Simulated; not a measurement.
# Os/AlN/Al: predicting the conductance of a thicker barrier

Set-up. Plane waves with PAW datasets, PBE. Interfaces are relaxed in a short slab (with D3(BJ) where the barrier is layered), set between ideal electrode layers that go on as semi-infinite leads, and the zero-bias conductance G at 300 K comes from T(E) on a typed mesh. The error is the largest of the program's estimates from energy step, mesh, the leads' potential steps and neutrality; its separate bound for narrow resonances between the energies solved isn't counted and can be far larger. The lower electrode is Os (hcp 0001), the upper Al (fcc 111) and the barrier AlN (rock salt 111), on a net of side 2.75 Å; d is the distance between the electrodes' last planes.

Runs in hand:

```
planes in the barrier  d (Å)  G (S/m²)  error (%)  lead step (meV)
                    5   9.19   2.57e13         16               32
                    7  11.56   4.83e12         21               32
                    9  13.92   7.06e11         22               32
                   11  16.29   1.31e11         23               32
```

**Question.** A further run has 13 planes, d = 18.65 Å. Fit G ∝ exp(−βd) to the rows shown and predict its conductance.

**Worked fit.** Take y = ln G: 30.88, 29.21, 27.28 and 25.60. The means are d = 12.74 Å and y = 28.24; Σ(Δd Δy) = −21.02 and Σ(Δd)² = 27.99, so the slope is −0.751 Å⁻¹ (β = 0.751 Å⁻¹). At d = 18.65 Å, y = 28.24 − 0.751 × 5.91 = 23.80, or G = 2.18e10 S/m².

**The withheld run.** The run gave 2.03e10 S/m², with an error estimate of 25 % and a lead step of 32 meV. The prediction is 1.07 times that, a miss under 10 %.

**Limits.** The interfaces are ideal, one cell wide, strained to a common net and relaxed from one registry with their symmetry kept. PBE's gaps are too small, so true decay constants are likely larger where the Fermi level lies deep in a gap. No spin-orbit coupling, phonons, disorder or image charges enter. The rows shown are chosen by tests on error estimates (under 100 to 120 %), lead steps (under 150 meV, though the program warns over 25), intact interfaces and, for fits, a steady trend in the rows shown; the data set holds 414 series of this kind, and not all pass.

Measured cost of this study's runs, whether or not they are used above (PBE, cutoff 420 eV), all on 4 threads of Intel Xeon Platinum 8375C at 2.90GHz (Ice Lake), shared host:

| run | formula | atoms | k-mesh | wall time |
| --- | --- | --- | --- | --- |
| cell relaxation | Os | 2 | 18×18×7 | 3.2 s |
| cell relaxation | Al | 3 | 18×18×4 | 3 s |
| relaxation of atoms | Al9Os4N4 | 17 | 12×12×1 | 38 s |
| SCF and transmission | Al11Os11N2 | 24 | 12×12×1 | 79 s |
| SCF and transmission | Al12Os11N3 | 26 | 12×12×1 | 79 s |
| SCF and transmission | Al13Os11N4 | 28 | 12×12×1 | 81 s |
| SCF and transmission | Al14Os11N5 | 30 | 12×12×1 | 90 s |
| SCF and transmission | Al15Os11N6 | 32 | 12×12×1 | 95 s |

[Logs are printed without paths, hosts, clocks, repeated set-up lines and the standing remarks that a program may print on its own settings, such as how far it seeks lower states.]
